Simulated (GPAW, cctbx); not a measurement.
## MgI2: what bonding does to one electron reflection, worked out

MgI2, P-3m1 (no. 164), a = 4.2155 Å, b = 4.2155 Å, c = 7.7967 Å, α = 90.00°, β = 90.00°, γ = 120.00°.

```
atom  mult.    x    y       z
  I1      2  1/3  2/3  0.2140
 Mg1      1    0    0       0
```

The structure was built from the CdI2 structure type, with a starting volume within about 10 % of a database entry's, and then relaxed; it need not be the stable form.

A DFT run (GPAW, PBE, 450 eV, 5×5×3 k-points (along the axes of the calculation cell), Fermi–Dirac width 0.05 eV) gives the static X-ray structure factor of 100 as 37.068 e for the conventional cell; superposed free atoms give 36.879 e. **Problem.** Find the Fourier component V of the crystal potential and the two-beam extinction distance at 300 kV in both cases.

### 1. Geometry

The cell volume is Ω = 119.99 Å³ and d(100) = 3.6507 Å, so g = 1/d = 0.2739 Å⁻¹.

### 2. The nuclei

Electrons feel nuclei as well as electrons, so the nuclear charges are summed with the same phases.

Phase sums Σ exp(2πi h·x), turned so that the total is real and positive: I +1.000, Mg -1.000. Then F_Z = 53 × (+1.000) + 12 × (-1.000) = 41.00 e. The electron term has the same sign for this reflection.

### 3. Mott–Bethe

Poisson's equation, term by term, gives V = (e/4πε₀)(F_Z − F)/(πΩg²), with e/4πε₀ = 14.3996 V Å.

The prefactor is 14.3996 × 3.6507²/(π × 119.99) = 0.50911 V per electron. Free atoms: (41.00 − 36.879) × 0.50911 = 2.098 V. Crystal: (41.00 − 37.068) × 0.50911 = 2.002 V. F changes by +0.51 % and V by -4.6 %: the same 0.19 e is measured against F_Z − F = 4.1 e in place of F = 36.9 e.

### 4. Extinction distance

In the two-beam case ξ = 1/(λU) with U = 2γm₀eV/h², that is ξ = 150.41 V Å²/(γλV).

At 300 kV, λ = 0.01969 Å and γ = 1.5871. Free atoms: ξ = 2295 Å. Crystal: ξ = 2405 Å. The thickness fringes go as sin²(πt/ξ), so the two patterns slip by a quarter of a period when t|1/ξ₁ − 1/ξ₀| = 1/4, at t ≈ 1251 nm, thicker than usual samples. Thermal motion, absorption and many-beam coupling, left out here, change a real pattern.

### 5. Answer

V(100) is 2.00 V against 2.10 V, and ξ is 2405 against 2295 Å. Limits: static atoms, two beams.

Measured cost of the runs behind these results (MgI2), all on 1 thread of Intel Xeon at 2.80GHz (Skylake/Cascade Lake), shared host:

| program | run | level | atoms | k-mesh | cutoff | wall time |
| --- | --- | --- | --- | --- | --- | --- |
| GPAW | relaxation | PBE | 3 | 4×4×2 | 570 eV | 3.1 min |
| GPAW | SCF and density | PBE | 3 | 5×5×3 | 450 eV | 30 s |
| cctbx | structure factors | – | – | – | – | 0.76 s |

Each time is that of one step. Some steps read the files of earlier runs, which need not all be listed here.

[Outputs are excerpts: Python notices, other lines and further rows are left out; steps that failed or that the build refused (PBEsol, TPSS) are not shown.]

[Logs are printed without paths, hosts, clocks, repeated set-up lines and the standing remarks that a program may print on its own settings, such as how far it seeks lower states.]
